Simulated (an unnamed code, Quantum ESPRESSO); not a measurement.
# NaTlCl2 (invented, CuAu-ordered zincblende type): band edges in two programs, part 4 of 6

Aim: do two plane-wave programs agree on the gap, masses and deformation potentials of NaTlCl2 (invented, CuAu-ordered zincblende type)?

Quantum ESPRESSO 7.5 and the unnamed code; DFT LDA, scalar-relativistic, plane waves, GBRV ultrasoft pseudopotentials (the session's first sound run).

So far, hole density-of-states mass at 300 K (m_e): step 5 (transport from the interpolated bands, Quantum ESPRESSO) 1.37.

## Step 7: Zone-centre phonons and dielectric response, Quantum ESPRESSO

Polar scattering is set by the two dielectric constants and the longitudinal optical modes, which linear response at the zone centre gives.

This step: DFT LDA, scalar-relativistic, plane waves, GBRV ultrasoft pseudopotentials (Quantum ESPRESSO 7.5).

The input, ph.in:

```
phonons
&inputph
   prefix = 'x'
   outdir = './tmp'
   fildyn = 'g.dyn'
   tr2_ph = 1.0d-16
   epsil = .true.
/
0.000000000 0.000000000 0.000000000
```

The input, scf.in:

```
&control
   calculation = 'scf'
   prefix = 'x'
   outdir = './tmp'
   pseudo_dir = './pseudo'
   tprnfor = .true.
   tstress = .true.
/
&system
   ibrav = 0
   nat = 4
   ntyp = 3
   ecutwfc = 45.0
   ecutrho = 270.0
   occupations = 'fixed'
   nbnd = 20
/
&electrons
   conv_thr = 1.0d-12
   mixing_beta = 0.7
   electron_maxstep = 100
/
ATOMIC_SPECIES
 Na     22.9898  Na.upf
 Tl    204.3800  Tl.upf
 Cl     35.4500  Cl.upf
CELL_PARAMETERS angstrom
     4.550387703    0.000000000    0.000000000
     0.000000000    4.550387703    0.000000000
     0.000000000    0.000000000    6.443850544
ATOMIC_POSITIONS crystal
 Na     0.000000000   0.000000000   0.000000000
 Tl     0.500000000   0.500000000   0.500000000
 Cl     0.000000000   0.500000000   0.205896582
 Cl     0.500000000   0.000000000   0.794103418
K_POINTS automatic
 6 6 4 0 0 0
```

The run is started by

```bash
> OMP_NUM_THREADS=1 mpirun -n 4 ph.x -nk 4 -in ph.in > ph.out
```

Output:

```text
[banner, memory and clock lines left out]
Program PHONON v.7.5

     ./tmp/x.save/

     IMPORTANT: XC functional enforced from input :
     Exchange-correlation= PZ
                           (   1   1   0   0   0   0   0)
     Any further DFT definition will be discarded
     Please, verify this is what you really want

     G-vector sticks info

     negative rho (up, down):  7.511E-02 0.000E+00
     Reading collected, re-writing distributed wavefunctions in ./tmp/

     Number and degeneracy of irreps per q-point
       N         xq(1)         xq(2)         xq(3)   N irreps
       1   0.000000000   0.000000000   0.000000000       8
        1   1   1   1   2   2   2   2

     Calculation of q =    0.0000000   0.0000000   0.0000000

     phonons

     bravais-lattice index     =            0
     lattice parameter (alat)  =       8.5990  a.u.
     unit-cell volume          =     900.4070 (a.u.)^3
     number of atoms/cell      =            4
     number of atomic types    =            3
     kinetic-energy cut-off    =      45.0000  Ry
     charge density cut-off    =     270.0000  Ry
     convergence threshold     =      1.0E-16
     beta                      =       0.7000
     number of iterations used =            4
     Exchange-correlation= PZ
                           (   1   1   0   0   0   0   0)

     celldm(1)=    8.59899  celldm(2)=    0.00000  celldm(3)=    0.00000
     celldm(4)=    0.00000  celldm(5)=    0.00000  celldm(6)=    0.00000

     crystal axes: (cart. coord. in units of alat)
               a(1) = (  1.0000  0.0000  0.0000 )
               a(2) = (  0.0000  1.0000  0.0000 )
               a(3) = (  0.0000  0.0000  1.4161 )

     reciprocal axes: (cart. coord. in units 2 pi/alat)
               b(1) = (  1.0000  0.0000  0.0000 )
               b(2) = (  0.0000  1.0000  0.0000 )
               b(3) = (  0.0000  0.0000  0.7062 )

     Atoms inside the unit cell:

     Cartesian axes

     site n.  atom      mass           positions (alat units)
        1  Na     22.9898   tau(    1) = (    0.00000    0.00000    0.00000  )
        2  Tl    204.3800   tau(    2) = (    0.50000    0.50000    0.70806  )
        3  Cl     35.4500   tau(    3) = (    0.00000    0.50000    0.29157  )
        4  Cl     35.4500   tau(    4) = (    0.50000    0.00000    1.12454  )

     Computing dynamical matrix for
                    q = (   0.0000000   0.0000000   0.0000000 )

      9 Sym.Ops. (with q -> -q+G )

     G cutoff =  505.7065  (  67475 G-vectors)     FFT grid: ( 45, 45, 64)
     G cutoff =  337.1377  (  36629 G-vectors)  smooth grid: ( 40, 40, 54)
     number of k points=    30
                       cart. coord. in units 2pi/alat
        k(    1) = (   0.0000000   0.0000000   0.0000000), wk =   0.0138889
        k(    2) = (   0.0000000   0.0000000   0.1765399), wk =   0.0277778
        k(    3) = (   0.0000000   0.0000000  -0.3530799), wk =   0.0138889
        k(    4) = (   0.0000000   0.1666667   0.0000000), wk =   0.0555556
        k(    5) = (   0.0000000   0.1666667   0.1765399), wk =   0.1111111
        k(    6) = (   0.0000000   0.1666667  -0.3530799), wk =   0.0555556
        k(    7) = (   0.0000000   0.3333333   0.0000000), wk =   0.0555556
        k(    8) = (   0.0000000   0.3333333   0.1765399), wk =   0.1111111
        k(    9) = (   0.0000000   0.3333333  -0.3530799), wk =   0.0555556
        k(   10) = (   0.0000000  -0.5000000   0.0000000), wk =   0.0277778
        k(   11) = (   0.0000000  -0.5000000   0.1765399), wk =   0.0555556
        k(   12) = (   0.0000000  -0.5000000  -0.3530799), wk =   0.0277778
        k(   13) = (   0.1666667   0.1666667   0.0000000), wk =   0.0555556
        k(   14) = (   0.1666667   0.1666667   0.1765399), wk =   0.1111111
        k(   15) = (   0.1666667   0.1666667  -0.3530799), wk =   0.0555556
        k(   16) = (   0.1666667   0.3333333   0.0000000), wk =   0.1111111
[...]
k(   23) = (   0.3333333   0.3333333   0.1765399), wk =   0.1111111
        k(   24) = (   0.3333333   0.3333333  -0.3530799), wk =   0.0555556
        k(   25) = (   0.3333333  -0.5000000   0.0000000), wk =   0.0555556
        k(   26) = (   0.3333333  -0.5000000   0.1765399), wk =   0.1111111
        k(   27) = (   0.3333333  -0.5000000  -0.3530799), wk =   0.0555556
        k(   28) = (  -0.5000000  -0.5000000   0.0000000), wk =   0.0138889
        k(   29) = (  -0.5000000  -0.5000000   0.1765399), wk =   0.0277778
        k(   30) = (  -0.5000000  -0.5000000  -0.3530799), wk =   0.0138889

     PseudoPot. # 1 for Na read from file:
     ./pseudo/Na.upf
     Pseudo is Ultrasoft, Zval =  9.0
     Using radial grid of  819 points,  5 beta functions with:
                l(1) =   0
                l(2) =   0
                l(3) =   1
                l(4) =   1
                l(5) =   2
     Q(r) pseudized with  8 coefficients,  rinner =    1.250   1.250   1.250
                                                       1.250   1.250

     PseudoPot. # 2 for Tl read from file:
     ./pseudo/Tl.upf
     Pseudo is Ultrasoft + core correction, Zval = 13.0
     Using radial grid of  899 points,  6 beta functions with:
                l(1) =   0
                l(2) =   0
                l(3) =   1
                l(4) =   1
                l(5) =   2
                l(6) =   2
     Q(r) pseudized with  6 coefficients,  rinner =    1.100   1.100   1.100
                                                       1.100   1.100

     PseudoPot. # 3 for Cl read from file:
     ./pseudo/Cl.upf
     Pseudo is Ultrasoft + core correction, Zval =  7.0
     Using radial grid of  909 points,  6 beta functions with:
                l(1) =   0
                l(2) =   0
                l(3) =   1
                l(4) =   1
                l(5) =   2
                l(6) =   2
     Q(r) pseudized with  8 coefficients,  rinner =    1.300   1.300   1.300
                                                       1.300   1.300

     Mode symmetry, D_2d (-42m) point group:

     Electric field:
     Dielectric constant
     Born effective charges as d Force / d E

     Atomic displacements:
     There are    8 irreducible representations

     Representation     1      1 modes -  To be done

     Representation     2      1 modes -  To be done

     Representation     3      1 modes -  To be done

     Representation     4      1 modes -  To be done

     Representation     5      2 modes -  To be done

     Representation     6      2 modes -  To be done

     Representation     7      2 modes -  To be done

     Representation     8      2 modes -  To be done

     Alpha used in Ewald sum =   2.5000

     negative rho (up, down):  7.511E-02 0.000E+00

     Electric Fields Calculation

[...]
Ez  (        0.00000        0.00000       -1.33688 )
           atom    4  Cl    Mean Z*:       -1.23751
      Ex  (       -0.76116        0.00000        0.00000 )
      Ey  (        0.00000       -1.61448        0.00000 )
      Ez  (        0.00000        0.00000       -1.33688 )

          Effective charges Sum: Mean:       -0.00653
             -0.00655       -0.00000        0.00000
             -0.00000       -0.00655        0.00000
              0.00000        0.00000       -0.00648

          Effective charges (d Force / dE) in cartesian axis with asr applied:
           atom    1  Na    Mean Z*:        1.04477
      E*x (        1.00502        0.00000        0.00000 )
      E*y (        0.00000        1.00502        0.00000 )
      E*z (        0.00000        0.00000        1.12428 )
           atom    2  Tl    Mean Z*:        1.42698
      E*x (        1.36734       -0.00000        0.00000 )
      E*y (       -0.00000        1.36734        0.00000 )
      E*z (        0.00000        0.00000        1.54624 )
           atom    3  Cl    Mean Z*:       -1.23587
      E*x (       -1.61284       -0.00000        0.00000 )
      E*y (        0.00000       -0.75953        0.00000 )
      E*z (        0.00000        0.00000       -1.33526 )
           atom    4  Cl    Mean Z*:       -1.23587
      E*x (       -0.75953        0.00000        0.00000 )
      E*y (        0.00000       -1.61284        0.00000 )
      E*z (        0.00000        0.00000       -1.33526 )

     Representation #   1 mode #   1

     Self-consistent Calculation

      thresh= 1.000E-02 alpha_mix =  0.700 |ddv_scf|^2 =  4.993E-06

      thresh= 2.234E-04 alpha_mix =  0.700 |ddv_scf|^2 =  3.242E-06

      thresh= 1.801E-04 alpha_mix =  0.700 |ddv_scf|^2 =  6.181E-09

      thresh= 7.862E-06 alpha_mix =  0.700 |ddv_scf|^2 =  4.304E-10

      thresh= 2.075E-06 alpha_mix =  0.700 |ddv_scf|^2 =  2.200E-11

      thresh= 4.691E-07 alpha_mix =  0.700 |ddv_scf|^2 =  7.623E-13

      thresh= 8.731E-08 alpha_mix =  0.700 |ddv_scf|^2 =  1.799E-14

[...]
End of self-consistent calculation

     Convergence has been achieved

     Representation #   2 mode #   2

     Self-consistent Calculation

[...]
End of self-consistent calculation

     Convergence has been achieved

     Representation #   3 mode #   3

     Self-consistent Calculation

[...]
End of self-consistent calculation

     Convergence has been achieved

     Representation #   4 mode #   4

     Self-consistent Calculation

[...]
End of self-consistent calculation

     Convergence has been achieved

     Representation #   5 modes #   5   6

     Self-consistent Calculation

[...]
End of self-consistent calculation

     Convergence has been achieved

     Representation #   6 modes #   7   8

     Self-consistent Calculation

[...]
End of self-consistent calculation

     Convergence has been achieved

     Representation #   7 modes #   9  10

     Self-consistent Calculation

[...]
End of self-consistent calculation

     Convergence has been achieved

     Representation #   8 modes #  11  12

     Self-consistent Calculation

[...]
thresh= 8.398E-05 alpha_mix =  0.700 |ddv_scf|^2 =  3.909E-08

      thresh= 1.977E-05 alpha_mix =  0.700 |ddv_scf|^2 =  6.879E-09

      thresh= 8.294E-06 alpha_mix =  0.700 |ddv_scf|^2 =  9.114E-11

      thresh= 9.547E-07 alpha_mix =  0.700 |ddv_scf|^2 =  3.438E-12

      thresh= 1.854E-07 alpha_mix =  0.700 |ddv_scf|^2 =  3.663E-14

      thresh= 1.914E-08 alpha_mix =  0.700 |ddv_scf|^2 =  4.646E-15

      thresh= 6.816E-09 alpha_mix =  0.700 |ddv_scf|^2 =  3.058E-16

      thresh= 1.749E-09 alpha_mix =  0.700 |ddv_scf|^2 =  2.983E-18

     End of self-consistent calculation

     Convergence has been achieved

     Number of q in the star =    1
     List of q in the star:
          1   0.000000000   0.000000000   0.000000000

          Dielectric constant in cartesian axis

          (       2.871250089      -0.000000000       0.000000000 )
          (       0.000000000       2.871250089       0.000000000 )
          (       0.000000000       0.000000000       2.921259901 )

          Effective charges (d Force / dE) in cartesian axis without acoustic sum rule applied (asr)

           atom    1  Na    Mean Z*:        1.04314
      Ex  (        1.00338        0.00000        0.00000 )
      Ey  (        0.00000        1.00338        0.00000 )
      Ez  (        0.00000        0.00000        1.12266 )
           atom    2  Tl    Mean Z*:        1.42534
      Ex  (        1.36571       -0.00000        0.00000 )
      Ey  (       -0.00000        1.36571        0.00000 )
      Ez  (        0.00000        0.00000        1.54462 )
           atom    3  Cl    Mean Z*:       -1.23751
      Ex  (       -1.61448       -0.00000        0.00000 )
      Ey  (        0.00000       -0.76116        0.00000 )
      Ez  (        0.00000        0.00000       -1.33688 )
           atom    4  Cl    Mean Z*:       -1.23751
      Ex  (       -0.76116        0.00000        0.00000 )
      Ey  (        0.00000       -1.61448        0.00000 )
      Ez  (        0.00000        0.00000       -1.33688 )

          Effective charges Sum: Mean:       -0.00653
             -0.00655       -0.00000        0.00000
             -0.00000       -0.00655        0.00000
              0.00000        0.00000       -0.00648

          Effective charges (d Force / dE) in cartesian axis with asr applied:
           atom    1  Na    Mean Z*:        1.04477
      E*x (        1.00502        0.00000        0.00000 )
      E*y (        0.00000        1.00502        0.00000 )
      E*z (        0.00000        0.00000        1.12428 )
           atom    2  Tl    Mean Z*:        1.42698
      E*x (        1.36734       -0.00000        0.00000 )
      E*y (       -0.00000        1.36734        0.00000 )
      E*z (        0.00000        0.00000        1.54624 )
           atom    3  Cl    Mean Z*:       -1.23587
      E*x (       -1.61284       -0.00000        0.00000 )
      E*y (        0.00000       -0.75953        0.00000 )
      E*z (        0.00000        0.00000       -1.33526 )
           atom    4  Cl    Mean Z*:       -1.23587
      E*x (       -0.75953        0.00000        0.00000 )
      E*y (        0.00000       -1.61284        0.00000 )
      E*z (        0.00000        0.00000       -1.33526 )

     Diagonalizing the dynamical matrix

     q = (    0.000000000   0.000000000   0.000000000 )

 **************************************************************************
     freq (    1) =      -0.222447 [THz] =      -7.420040 [cm-1]
     freq (    2) =      -0.168117 [THz] =      -5.607769 [cm-1]
     freq (    3) =      -0.168117 [THz] =      -5.607769 [cm-1]
     freq (    4) =       0.890290 [THz] =      29.696867 [cm-1]
     freq (    5) =       0.890290 [THz] =      29.696867 [cm-1]
     freq (    6) =       3.394898 [THz] =     113.241620 [cm-1]
     freq (    7) =       3.540798 [THz] =     118.108320 [cm-1]
     freq (    8) =       3.540798 [THz] =     118.108320 [cm-1]
     freq (    9) =       4.794790 [THz] =     159.936964 [cm-1]
     freq (   10) =       5.384813 [THz] =     179.618039 [cm-1]
     freq (   11) =       6.498082 [THz] =     216.752673 [cm-1]
     freq (   12) =       6.498082 [THz] =     216.752673 [cm-1]
 **************************************************************************

     Mode symmetry, D_2d (-42m) point group:

     freq (   1-   1) =         -7.4  [cm-1]   --> B_2  X_3  W_2   I+R
     freq (   2-   3) =         -5.6  [cm-1]   --> E    X_5  W_3   I+R
     freq (   4-   5) =         29.7  [cm-1]   --> E    X_5  W_3   I+R
     freq (   6-   6) =        113.2  [cm-1]   --> B_2  X_3  W_2   I+R
     freq (   7-   8) =        118.1  [cm-1]   --> E    X_5  W_3   I+R
     freq (   9-   9) =        159.9  [cm-1]   --> A_1  X_1  W_1   R
     freq (  10-  10) =        179.6  [cm-1]   --> B_2  X_3  W_2   I+R
     freq (  11-  12) =        216.8  [cm-1]   --> E    X_5  W_3   I+R
```

ε∞:

```
2.87 0.00 0.00
0.00 2.87 0.00
0.00 0.00 2.92
```

Born charge (rows field, columns displacement), before the sum rule (e), principal values of the symmetric part by kind of site:

```
atom  atoms with these values    low  middle   high   mean
 Na1                        1   1.00    1.00   1.12   1.04
 Tl2                        1   1.37    1.37   1.54   1.43
 Cl3                        2  -1.61   -1.34  -0.76  -1.24
```

In full for Na1:

```
1.00 0.00 0.00
0.00 1.00 0.00
0.00 0.00 1.12
```

Normalised displacements of the dynamical-matrix file; no sum rule. The modes at Γ (shares of kinetic energy by element, %) (negative means imaginary):

```
mode  frequency (cm⁻¹)         symmetry  Na %  Tl %  Cl %
   1              -7.4  B_2 X_3 W_2 I+R     8    68    24
   2              -5.6    E X_5 W_3 I+R     9    66    25
   3              -5.6    E X_5 W_3 I+R     9    66    25
   4              29.7    E X_5 W_3 I+R    30    17    53
   5              29.7    E X_5 W_3 I+R    30    17    53
   6             113.2  B_2 X_3 W_2 I+R    15    32    54
   7             118.1    E X_5 W_3 I+R     0    17    83
   8             118.1    E X_5 W_3 I+R     0    17    83
   9             159.9    A_1 X_1 W_1 R     0     0   100
  10             179.6  B_2 X_3 W_2 I+R    78     0    22
  11             216.8    E X_5 W_3 I+R    61     0    39
  12             216.8    E X_5 W_3 I+R    61     0    39
```

Displacements in mode 5 (29.7 cm⁻¹), the largest set to 1:
```
Na1  0.55  0.99  0.00
Tl2 -0.14 -0.25  0.00
Cl3 -0.20  1.00  0.00
Cl4  0.56 -0.35  0.00
```

Displacements in mode 9 (159.9 cm⁻¹), the largest set to 1:
```
Na1  0.00  0.00  0.00
Tl2  0.00  0.00  0.00
Cl3  0.00  0.00  1.00
Cl4  0.00  0.00 -1.00
```

The principal values of the ε∞ are 2.87, 2.87 and 2.92. Mean Born charge (rows field, columns displacement), before the sum rule: Na1 1.04, Tl2 1.43, Cl3 -1.24 e.

[end of part 4 of 6]

[Launcher and loader lines and one remark on files are left out of these logs.]

[Logs are printed without paths, hosts, clocks, repeated set-up lines and the standing remarks that a program may print on its own settings, such as how far it seeks lower states.]

[Hosts, paths, dates, database ids (printed as entryN), source tags and the programs' standing remarks are cut or masked in the printed files.]
